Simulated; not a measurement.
# Simulated STM of Ni(100)-c(2x2)-Te, hollow site

Aim: Tersoff-Hamann images and vacuum spectra of Ni(100)-c(2x2)-Te, hollow site.

Method: plane-wave DFT, PBE-D3(BJ), built-in PAW, in the first sound run; inputs show where later runs differ.

### 1. Starting point

The cell holds 9 atoms: 8 Ni and 1 Te. Its edges and angles: a = 3.520 Å, b = 3.520 Å, c = 24.290 Å, α = 90.0°, β = 90.0°, γ = 90.0°. Vacuum lies along c.

Coordinates:

```cif
data_structure
_symmetry_space_group_name_H-M 'P 1'
_symmetry_Int_Tables_number 1
_cell_length_a 3.5200
_cell_length_b 3.5200
_cell_length_c 24.2903
_cell_angle_alpha 90.000
_cell_angle_beta 90.000
_cell_angle_gamma 90.000
_cell_volume 300.97
loop_
_atom_site_label
_atom_site_type_symbol
_atom_site_fract_x
_atom_site_fract_y
_atom_site_fract_z
_atom_site_occupancy
Ni1 Ni 0.00000 0.50000 0.34993 1
Ni2 Ni 0.50000 0.00000 0.34993 1
Ni3 Ni 0.00000 0.00000 0.42239 1
Ni4 Ni 0.50000 0.50000 0.42239 1
Ni5 Ni 0.00000 0.50000 0.49485 1
Ni6 Ni 0.50000 0.00000 0.49485 1
Ni7 Ni 0.00000 0.00000 0.56730 1
Ni8 Ni 0.50000 0.50000 0.56730 1
Te9 Te 0.50000 0.00000 0.65007 1
```

### 2. Relaxing the slab

The structure is relaxed first, because levels and dipoles at a surface follow the positions of the outer atoms.

File input.yaml:

```yaml
crystal:
  lattice:
    - [3.52, 0.0, 0.0]
    - [0.0, 3.52, 0.0]
    - [0.0, 0.0, 24.2903173879]
  atoms:
    - { symbol: Ni, position: [0.0, 0.5, 0.3499336737], spin: 0.7 }
    - { symbol: Ni, position: [0.5, 0.0, 0.3499336737], spin: 0.7 }
    - { symbol: Ni, position: [0.0, 0.0, 0.4223905285], spin: 0.7 }
    - { symbol: Ni, position: [0.5, 0.5, 0.4223905285], spin: 0.7 }
    - { symbol: Ni, position: [0.0, 0.5, 0.4948473833], spin: 0.7 }
    - { symbol: Ni, position: [0.5, 0.0, 0.4948473833], spin: 0.7 }
    - { symbol: Ni, position: [0.0, 0.0, 0.5673042381], spin: 0.7 }
    - { symbol: Ni, position: [0.5, 0.5, 0.5673042381], spin: 0.7 }
    - { symbol: Te, position: [0.5, 0.0, 0.6500663263] }
magnetization:
  spin_polarized: true
kpoints:
  mp_grid: { grid: [8, 8, 1] }
hamiltonian:
  xc: pbe
  dispersion: d3bj
scf:
  occupations: { method: fermi_dirac, width: 0.1 }
  convergence: { dr2_threshold: 1.0e-08 }
efield:
  axis: 3
  dipole_correction: true
  ramp_position: 0.97
  ramp_width: 0.06
relax:
  f_tol: 0.015
  max_steps: 90
  constraints: [{ sites: [0, 1, 2, 3] }]
output:
  write_potential: true
  write_density: true
  volumetric_format: npy
```

On the command line:

```console
$ dft run input.yaml --threads 4 --pin off --max-ram 12288MiB --backend cpu --events-out ev --progress --plain --runs-dir out
```

Numbers of over 12 decimals in the logs are rounded to 6 here.

Output:

```text
Engine: dft, aarch64-unknown-linux-gnu
Pseudopotentials: kind: paw
Pseudopotential: Ni, paw, valence charge 18, recommended cutoff 420 eV (normal), Ni.paw
Pseudopotential: Te, paw, valence charge 16, recommended cutoff 420 eV (normal), Te.paw
Functional definition: PBE
  parameter kappa = 0.804
  parameter beta = 0.066725
  exchange = pbe_x(kappa = kappa, mu = beta*pi^2/3)
  correlation = pbe_c(beta = beta)
Crystal: 9 atoms, lattice volume = 300.967 Å³
Basis set: ecut = 420 eV, 5885 PW (Γ), exchange–correlation on 48×48×360 points (8 copies of the dense FFT grid, shifted against one another)
Bands: 100, of which v1, the nominal top of the filled ones, is band 80 counted from 1 (79 counted from 0)
Symmetry: 8 space group operations
k-points: 15 of 64
Non-local potential: Ni, projectors of the file, l = 0: 3, l = 1: 2, l = 2: 3, l = 3: 1
Non-local potential: Te, projectors of the file, l = 0: 2, l = 1: 2, l = 2: 2, l = 3: 2
PAW form: soft (Blöchl's): semilocal exchange-correlation on the pseudo side does not see the compensation charge
PAW one-centre angular grid: Ni, 590 points (default); XC on 64 Gauss nodes
PAW one-centre angular grid: Te, 590 points (default); XC on 64 Gauss nodes
Initial density: superposition of atomic densities (neutral atoms: chi_scale 0, normalization atom)
Starting moments: Σ|m| = 5.6 μB on 8 of 9 sites
Initial wavefunctions: pseudopotential atomic-orbital guess
Functional: x = pbe(κ = 0.804, μ = 0.219515), c = pbe(β = 0.066725)
SCF iter   1: F=—  HF=-53691.311438 eV  |F-HF|=—  |Δ(HF+E_count)|=         —  Δρ=1.82e-2 (↑1.55e-2 ↓1.82e-2)  dr2=3.24e1  dr2_m=2.15e-1  M=5.299 μB ∫|m|=5.669 μB  β_m=1.00  ethr=3.10e-3  p=0.000 e·Å  D=3.39e-6 V/Å  ΔV_dip=-0.00 eV  dr2_dipole=7.38e0  V_vac-E_F(+/−)=6.80/6.80 eV  ⟨swp⟩=9.7  Hψ=14924  notcnv=0  defer=110
Mixer restart at iter 1: flushing history
efield: sawtooth ramp at fractional position 0.9700 (set: `efield.ramp_position`, or a place that a band, a saddle search or an elastic batch's reference lends), width 0.0600; the density the first Hamiltonian is built on has a dipole p = 0.000 e·Å; the dipole correction subtracts the counter field D = 3.39e-6 V/Å, which shifts the + side's vacuum level by -0.00 eV against the − side's; the planar-averaged density in the ramp window peaks in size at 2.2e-5 e/Å³
preconditioner: auto → LDOS  [metal: Δε(μ)=0.005 eV  Ē_g=7.394 eV  σ=0.100 eV  W_gap=0.01  n_scr=70 (ndim 8)  ℏωp=19.8 eV  f_vac=0.571  D(μ)=15.05/eV (n_scr^D=150)]
spin=Collinear: LDOS preconditioning applied to the charge; magnetization (m = ρ↑ − ρ↓) channel mixes plain (no charge-response kernel on spin).
SCF iter   2: F=—  HF=-53692.316234 eV  |F-HF|=—  |Δ(HF+E_count)|=    1.00e0  Δρ=1.78e-2 (↑1.78e-2 ↓1.43e-2)  dr2=9.15e0  dr2_m=1.62e-2  M=5.318 μB ∫|m|=5.883 μB  β_m=0.34  ethr=3.10e-3  p=0.034 e·Å  D=2.02e-2 V/Å  ΔV_dip=-0.49 eV  dr2_dipole=2.36e0  V_vac-E_F(+/−)=5.52/6.01 eV  ⟨swp⟩=2.8  Hψ=4991  notcnv=0  defer=198
density mixer auto → msr1: a metal under ldos (density of states about μ 3.16 of a free-electron gas's, 70 screened modes)
SCF iter   3: F=—  HF=-53696.606648 eV  |F-HF|=—  |Δ(HF+E_count)|=    4.29e0  Δρ=4.43e-3 (↑3.55e-3 ↓4.43e-3)  dr2=8.66e-1  dr2_m=4.55e-3  M=5.399 μB ∫|m|=6.045 μB  β_m=0.36  ethr=3.10e-3  p=0.060 e·Å  D=3.59e-2 V/Å  ΔV_dip=-0.87 eV  dr2_dipole=2.82e-1  V_vac-E_F(+/−)=4.58/5.45 eV  ⟨swp⟩=2.7  Hψ=4817  notcnv=0  defer=198
SCF iter   4: F=—  HF=-53698.487643 eV  |F-HF|=—  |Δ(HF+E_count)|=    1.88e0  Δρ=4.69e-3 (↑3.03e-3 ↓4.69e-3)  dr2=1.22e-1  dr2_m=5.87e-3  M=5.394 μB ∫|m|=6.093 μB  β_m=0.68  ethr=5.41e-4  p=0.074 e·Å  D=4.43e-2 V/Å  ΔV_dip=-1.08 eV  dr2_dipole=3.58e-3  V_vac-E_F(+/−)=4.13/5.21 eV  ⟨swp⟩=2.9  Hψ=3666  notcnv=0  defer=197
SCF iter   5: F=—  HF=-53699.414824 eV  |F-HF|=—  |Δ(HF+E_count)|=         —  Δρ=6.53e-3 (↑3.32e-3 ↓6.53e-3)  dr2=9.03e-2  dr2_m=4.19e-2  M=5.174 μB ∫|m|=5.845 μB  β_m=0.68  ethr=7.64e-5  p=0.052 e·Å  D=3.11e-2 V/Å  ΔV_dip=-0.76 eV  dr2_dipole=4.50e-5  V_vac-E_F(+/−)=4.24/4.99 eV  ⟨swp⟩=2.5  Hψ=5691  notcnv=0  defer=196
SCF iter   6: F=—  HF=-53699.490176 eV  |F-HF|=—  |Δ(HF+E_count)|=   7.54e-2  Δρ=4.06e-3 (↑1.63e-3 ↓4.06e-3)  dr2=3.34e-2  dr2_m=1.74e-2  M=5.027 μB ∫|m|=5.676 μB  β_m=0.84  ethr=5.64e-5  p=0.053 e·Å  D=3.17e-2 V/Å  ΔV_dip=-0.77 eV  dr2_dipole=4.12e-4  V_vac-E_F(+/−)=4.25/5.02 eV  ⟨swp⟩=2.0  Hψ=4743  notcnv=0  defer=218
SCF iter   7: F=—  HF=-53699.506118 eV  |F-HF|=—  |Δ(HF+E_count)|=   1.59e-2  Δρ=3.70e-3 (↑2.47e-3 ↓3.70e-3)  dr2=6.41e-2  dr2_m=2.42e-3  M=5.024 μB ∫|m|=5.667 μB  β_m=0.69  ethr=2.08e-5  p=0.046 e·Å  D=2.80e-2 V/Å  ΔV_dip=-0.68 eV  dr2_dipole=1.33e-3  V_vac-E_F(+/−)=4.22/4.90 eV  ⟨swp⟩=2.7  Hψ=5679  notcnv=0  defer=218
SCF iter   8: F=—  HF=-53699.488830 eV  |F-HF|=—  |Δ(HF+E_count)|=   1.73e-2  Δρ=9.07e-4 (↑5.78e-4 ↓9.07e-4)  dr2=4.08e-3  dr2_m=1.41e-4  M=4.988 μB ∫|m|=5.623 μB  β_m=0.60  ethr=2.08e-5  p=0.050 e·Å  D=3.03e-2 V/Å  ΔV_dip=-0.74 eV  dr2_dipole=2.44e-4  V_vac-E_F(+/−)=4.19/4.93 eV  ⟨swp⟩=2.3  Hψ=5727  notcnv=0  defer=220
SCF iter   9: F=—  HF=-53699.487831 eV  |F-HF|=—  |Δ(HF+E_count)|=   9.99e-4  Δρ=3.78e-4 (↑1.63e-4 ↓3.78e-4)  dr2=4.55e-4  dr2_m=7.61e-5  M=4.997 μB ∫|m|=5.632 μB  β_m=0.50  ethr=2.55e-6  p=0.050 e·Å  D=3.00e-2 V/Å  ΔV_dip=-0.73 eV  dr2_dipole=7.72e-6  V_vac-E_F(+/−)=4.19/4.92 eV  ⟨swp⟩=3.4  Hψ=5756  notcnv=0  defer=220
SCF iter  10: F=—  HF=-53699.487749 eV  |F-HF|=—  |Δ(HF+E_count)|=   8.23e-5  Δρ=1.27e-4 (↑8.91e-5 ↓1.27e-4)  dr2=2.90e-5  dr2_m=2.68e-5  M=4.998 μB ∫|m|=5.633 μB  β_m=0.75  ethr=2.84e-7  p=0.050 e·Å  D=2.99e-2 V/Å  ΔV_dip=-0.73 eV  dr2_dipole=2.85e-6  V_vac-E_F(+/−)=4.20/4.92 eV  ⟨swp⟩=2.0  Hψ=4247  notcnv=0  defer=220
SCF iter  11: F=—  HF=-53699.487776 eV  |F-HF|=—  |Δ(HF+E_count)|=   2.70e-5  Δρ=9.92e-5 (↑5.35e-5 ↓9.92e-5)  dr2=4.23e-5  dr2_m=3.57e-6  M=4.999 μB ∫|m|=5.632 μB  β_m=0.63  ethr=1.81e-8  p=0.050 e·Å  D=2.98e-2 V/Å  ΔV_dip=-0.72 eV  dr2_dipole=1.30e-9  V_vac-E_F(+/−)=4.20/4.92 eV  ⟨swp⟩=2.3  Hψ=5341  notcnv=0  defer=220
SCF iter  12: F=—  HF=-53699.487766 eV  |F-HF|=—  |Δ(HF+E_count)|=   9.93e-6  Δρ=4.53e-5 (↑2.31e-5 ↓4.53e-5)  dr2=5.57e-6  dr2_m=1.28e-6  M=4.998 μB ∫|m|=5.630 μB  β_m=0.55  ethr=1.81e-8  p=0.050 e·Å  D=2.98e-2 V/Å  ΔV_dip=-0.72 eV  dr2_dipole=7.39e-9  V_vac-E_F(+/−)=4.20/4.92 eV  ⟨swp⟩=2.0  Hψ=4434  notcnv=0  defer=220
[...]
spin=Collinear: LDOS preconditioning applied to the charge; magnetization (m = ρ↑ − ρ↓) channel mixes plain (no charge-response kernel on spin).
SCF iter   2: F=—  HF=-53699.692479 eV  |F-HF|=—  |Δ(HF+E_count)|=   2.05e-4  Δρ=4.87e-5 (↑4.87e-5 ↓4.77e-5)  dr2=7.62e-6  dr2_m=2.31e-7  M=4.552 μB ∫|m|=5.134 μB  β_m=0.32  ethr=4.46e-8  p=0.055 e·Å  D=3.30e-2 V/Å  ΔV_dip=-0.80 eV  dr2_dipole=3.88e-11  V_vac-E_F(+/−)=4.12/4.92 eV  ⟨swp⟩=2.0  Hψ=4603  notcnv=0  defer=221
density mixer auto → msr1: a metal under ldos (density of states about μ 3.01 of a free-electron gas's, 70 screened modes)
SCF iter   3: F=—  HF=-53699.692480 eV  |F-HF|=—  |Δ(HF+E_count)|=   1.18e-6  Δρ=3.35e-5 (↑3.35e-5 ↓2.91e-5)  dr2=4.33e-6  dr2_m=2.44e-7  M=4.552 μB ∫|m|=5.134 μB  β_m=0.46  ethr=4.76e-9  p=0.055 e·Å  D=3.30e-2 V/Å  ΔV_dip=-0.80 eV  dr2_dipole=1.96e-7  V_vac-E_F(+/−)=4.12/4.92 eV  ⟨swp⟩=2.0  Hψ=4341  notcnv=0  defer=221
SCF iter   4: F=—  HF=-53699.692481 eV  |F-HF|=—  |Δ(HF+E_count)|=   1.31e-6  Δρ=1.98e-5 (↑1.98e-5 ↓1.36e-5)  dr2=2.26e-6  dr2_m=1.63e-7  M=4.552 μB ∫|m|=5.134 μB  β_m=0.64  ethr=2.71e-9  p=0.055 e·Å  D=3.30e-2 V/Å  ΔV_dip=-0.80 eV  dr2_dipole=3.11e-7  V_vac-E_F(+/−)=4.12/4.92 eV  ⟨swp⟩=1.1  Hψ=3082  notcnv=0  defer=221
SCF iter   5: F=—  HF=-53699.692482 eV  |F-HF|=—  |Δ(HF+E_count)|=   1.01e-6  Δρ=1.11e-5 (↑1.11e-5 ↓9.10e-6)  dr2=4.26e-7  dr2_m=1.24e-7  M=4.551 μB ∫|m|=5.134 μB  β_m=0.64  ethr=1.41e-9  p=0.055 e·Å  D=3.30e-2 V/Å  ΔV_dip=-0.80 eV  dr2_dipole=2.51e-8  V_vac-E_F(+/−)=4.12/4.92 eV  ⟨swp⟩=2.0  Hψ=4281  notcnv=0  defer=221
SCF iter   6: F=—  HF=-53699.692483 eV  |F-HF|=—  |Δ(HF+E_count)|=   2.90e-7  Δρ=7.56e-6 (↑7.56e-6 ↓4.77e-6)  dr2=1.86e-7  dr2_m=4.02e-8  M=4.551 μB ∫|m|=5.134 μB  β_m=0.62  ethr=2.66e-10  p=0.055 e·Å  D=3.30e-2 V/Å  ΔV_dip=-0.80 eV  dr2_dipole=5.44e-9  V_vac-E_F(+/−)=4.12/4.92 eV  ⟨swp⟩=2.2  Hψ=5234  notcnv=0  defer=221
SCF iter   7: F=—  HF=-53699.692483 eV  |F-HF|=—  |Δ(HF+E_count)|=   3.82e-8  Δρ=3.35e-6 (↑2.17e-6 ↓3.35e-6)  dr2=5.10e-8  dr2_m=4.79e-9  M=4.551 μB ∫|m|=5.134 μB  β_m=0.55  ethr=1.16e-10  p=0.055 e·Å  D=3.30e-2 V/Å  ΔV_dip=-0.80 eV  dr2_dipole=1.08e-9  V_vac-E_F(+/−)=4.12/4.92 eV  ⟨swp⟩=2.9  Hψ=5882  notcnv=0  defer=221
SCF iter   8: F=—  HF=-53699.692483 eV  |F-HF|=—  |Δ(HF+E_count)|=   1.35e-8  Δρ=1.24e-6 (↑1.24e-6 ↓1.10e-6)  dr2=7.60e-9  dr2_m=1.10e-9  M=4.551 μB ∫|m|=5.134 μB  β_m=0.49  ethr=3.19e-11  p=0.055 e·Å  D=3.30e-2 V/Å  ΔV_dip=-0.80 eV  dr2_dipole=3.26e-10  V_vac-E_F(+/−)=4.12/4.92 eV  ⟨swp⟩=3.4  Hψ=6467  notcnv=0  defer=221
SCF iter   9: F=—  HF=-53699.692483 eV  |F-HF|=—  |Δ(HF+E_count)|=   2.65e-9  Δρ=9.54e-7 (↑4.79e-7 ↓9.54e-7)  dr2=1.49e-8  dr2_m=2.06e-10  M=4.551 μB ∫|m|=5.134 μB  β_m=0.67  ethr=4.75e-12  p=0.055 e·Å  D=3.30e-2 V/Å  ΔV_dip=-0.80 eV  dr2_dipole=3.39e-9  V_vac-E_F(+/−)=4.12/4.92 eV  ⟨swp⟩=2.0  Hψ=4222  notcnv=0  defer=221
SCF iter  10: F=-53699.692483 eV  HF=-53699.692483 eV  |F-HF|=8.05e-9  |Δ(HF+E_count)|=   6.88e-9  Δρ=6.38e-7 (↑2.88e-7 ↓6.38e-7)  dr2=7.40e-9  dr2_m=9.92e-11  M=4.551 μB ∫|m|=5.134 μB  ethr=4.75e-12  p=0.055 e·Å  D=3.30e-2 V/Å  ΔV_dip=-0.80 eV  dr2_dipole=1.83e-9  V_vac-E_F(+/−)=4.12/4.92 eV  ⟨swp⟩=6.4  Hψ=16382  notcnv=0
SCF 5 converged in 10 iterations: F = -53699.692483 eV  dr2 = 7.40e-9
relax step   5: F+E_penalty+E_count = -53699.69248276 eV  Δ(F+E_penalty+E_count) = -5.764e-5 eV  max|allowed force component| = 4.003e-3 eV/Å  Δτ_max = 0.0037 Å  (10 SCF iters, accepted)
NSCF: frozen V_eff on 15 k-points
the band table was solved once a step of the walk had ended and its energy, with any forces and stress, was formed, with the checks that follow a solve (15800 applications of the Hamiltonian). They found nothing against the state; the energy, forces and stress were not computed again (output.eigenvalues in the input reference)
WARN: The output density's exchange-correlation potential varies sharply where the density is thin. Do not read a vacuum level from v_tot or v_xc, or from such a field of the output density. On a cell that repeats whose density bears no net charge and no dipole along the vacuum's axis use v_es (v_loc + v_h of the components); under efield.dipole_correction with no amplitude use v_es + v_field, which holds any externa [...]
SCF converged after 10 iterations
Magnetization: 4.5512 μB (82.2756 up, 77.7244 down)
Absolute magnetization: 5.1389 μB (∫|ρ↑−ρ↓|, with the PAW one-centre terms)
Spin contamination: 0.0764 ħ² per cell (⟨S²⟩ above its minimum at these occupations)
Per-site moments (μB) at R_I (Å): [(0.754783, 1.026719), (0.787274, 1.026719), (0.682186, 1.013644), (0.682186, 1.013644), (0.700858, 1.013644), (0.512521, 1.020192), (0.320190, 1.020192), (0.320190, 1.020192), (0.010168, 1.034422)]
Free energy (F): -53699.692483 eV
Harris-Foulkes:  -53699.692483 eV  (|F-HF|=8.05e-9)
Internal energy: -53699.231402 eV  (E = F + TS)
E sigma→0 (E₀):  -53699.461942 eV
Entropy (-TS):   -0.461081 eV (-51.231 meV/atom)
Fermi energy:    3.573539 eV
Dipole field:    D = 0.032983 V/Å  (p = 0.054858 e·Å, saw-weighted, corrected)
Work function:   Φ+ = 4.1196 eV   Φ− = 4.9207 eV
Levels:          The Fermi level and band energies are counted from a zero that moves with the ramp; work functions are not
--- Per-component energies (eV) ---
  E_band       = -4714.072578
  E_kinetic    = 2439.256033
  E_local      = -372964.867206  (includes V_loc(G=0)·N_el)
  E_nonlocal   = 4786.687026
  E_hartree    = 183298.288808
  E_xc         = -799.506978
  E_vxc        = -974.540506  (∫ρ·V_xc dr)
  E_paw        = -17710.370055  (= ΣΔE_a)
  E_vpaw       = -4600.271857  (= ΣTr[D̂ρ^β])
  E_aug_tail   = 0.004111  (compensation charges beyond the density's cutoff)
  E_efield     = 0.000905  (sawtooth field / dipole correction)
  E_vefield    = 3.085920  (∫n·V_field dr)
  E_ewald      = 147254.604794
  E_disp       = -3.328839  (pairwise vdW)
  E_smearing   = -0.461081  (= −TS)
  E_closure    = -0.000000  (closes the sum)
  Σ components = -53699.692483   (vs F -53699.692483, Δ=0.00e0)
--- Forces (eV/Å), atoms counted from 1 ---
  atom   1  Ni     0.00000000     0.00000000     0.41511775
  atom   2  Ni     0.00000000     0.00000000     0.37715329
  atom   3  Ni    -0.00000000     0.00000000    -0.39600737
  atom   4  Ni    -0.00000000     0.00000000    -0.39600737
  atom   5  Ni     0.00000000     0.00000000     0.00400313
  atom   6  Ni     0.00000000     0.00000000     0.00074496
  atom   7  Ni    -0.00000000     0.00000000    -0.00217869
  atom   8  Ni     0.00000000     0.00000000    -0.00217869
  atom   9  Te     0.00000000     0.00000000    -0.00062847
  max |Σ_I F_I| component: 1.85e-5 eV/Å
--- Band table (eV; the first three rows and the last of 30) ---
  k-point 0 ↑: bands = [... 76 lower, 3.0013, 3.0325, 3.1274, 3.1440, 3.3134, 3.3700, 4.2347, 4.2347, ... 16 higher]
  k-point 1 ↑: bands = [... 76 lower, 2.9664, 2.9999, 3.0389, 3.1615, 3.2353, 3.3492, 3.6141, 4.4702, ... 16 higher]
  k-point 2 ↑: bands = [... 76 lower, 2.7898, 2.8808, 2.8878, 2.9823, 3.0397, 3.0729, 4.1398, 4.4859, ... 16 higher]
  k-point 14 ↓: bands = [... 76 lower, 3.5920, 3.6413, 3.7348, 3.7348, 3.7973, 4.1549, 4.3258, 4.3258, ... 16 higher]
--- Relaxed structure (5 steps of the walk, 5 accepted, 0 SCFs on fresh bases) ---
  F+E_penalty+E_count = -53699.69248276 eV   max|allowed force component| = 4.003e-3 eV/Å
  atoms:
    - { symbol: Ni, position: [0.0, 0.5, 0.3499336737] }
    - { symbol: Ni, position: [0.5, 0.0, 0.3499336737] }
    - { symbol: Ni, position: [0.0, 0.0, 0.4223905285] }
    - { symbol: Ni, position: [0.5, 0.5, 0.4223905285] }
    - { symbol: Ni, position: [0, 0.5, 0.492990] }
    - { symbol: Ni, position: [0.5, 0.0, 0.493952] }
    - { symbol: Ni, position: [0, 0.0, 0.565484] }
    - { symbol: Ni, position: [0.5, 0.5, 0.565484] }
    - { symbol: Te, position: [0.5, 0.0, 0.639024] }
```

Elapsed: 2.4 min, on 4 threads of Arm Neoverse V2, shared host; peak memory 1.3 GiB.

The steps of the relaxation:

```
step  energy less that of the first step (eV)  largest force component (eV/Å)
   1                                   0.0000                          1.5215
   2                                  -0.1931                          0.2807
   3                                  -0.2021                          0.1255
   4                                  -0.2047                          0.0274
   5                                  -0.2047                          0.0040
```

The run keeps the 8 symmetry operations that it works with, so distortions that break them were not tested.

The atoms that moved most (Å):

```
atom     dx     dy      dz  length
 Te9  0.000  0.000  -0.268   0.268
 Ni5  0.000  0.000  -0.045   0.045
 Ni8  0.000  0.000  -0.044   0.044
 Ni7  0.000  0.000  -0.044   0.044
 Ni6  0.000  0.000  -0.022   0.022
```

Numbers from this step:

| Property | Result |
| --- | --- |
| energy at zero smearing | -53699.4619 eV |
| total moment | 4.551 μB |
| work function, upper face | 4.120 eV |
| work function, lower face | 4.921 eV |
| dipole along the normal | 0.05486 e·Å |
| step between the vacuum levels | -0.8012 eV |

Site moment by atom:

```
atom  site moment (μB)
 Ni1             0.755
 Ni2             0.787
 Ni3             0.682
 Ni4             0.682
 Ni5             0.701
 Ni6             0.513
 Ni7             0.320
 Ni8             0.320
 Te9             0.010
```

The relaxation took 5 steps and lowered the energy by 0.20 eV; the largest force on the free atoms ends at 0.0040 eV/Å.

The work function of the upper face is 4.12 eV.

(Part 1 of 4 ends here.)

[Logs are printed without paths, hosts, clocks, repeated set-up lines and the standing remarks that a program may print on its own settings, such as how far it seeks lower states.]

[Hosts, paths, dates, database ids (printed as entryN), source tags and the programs' standing remarks are cut or masked in the printed files.]
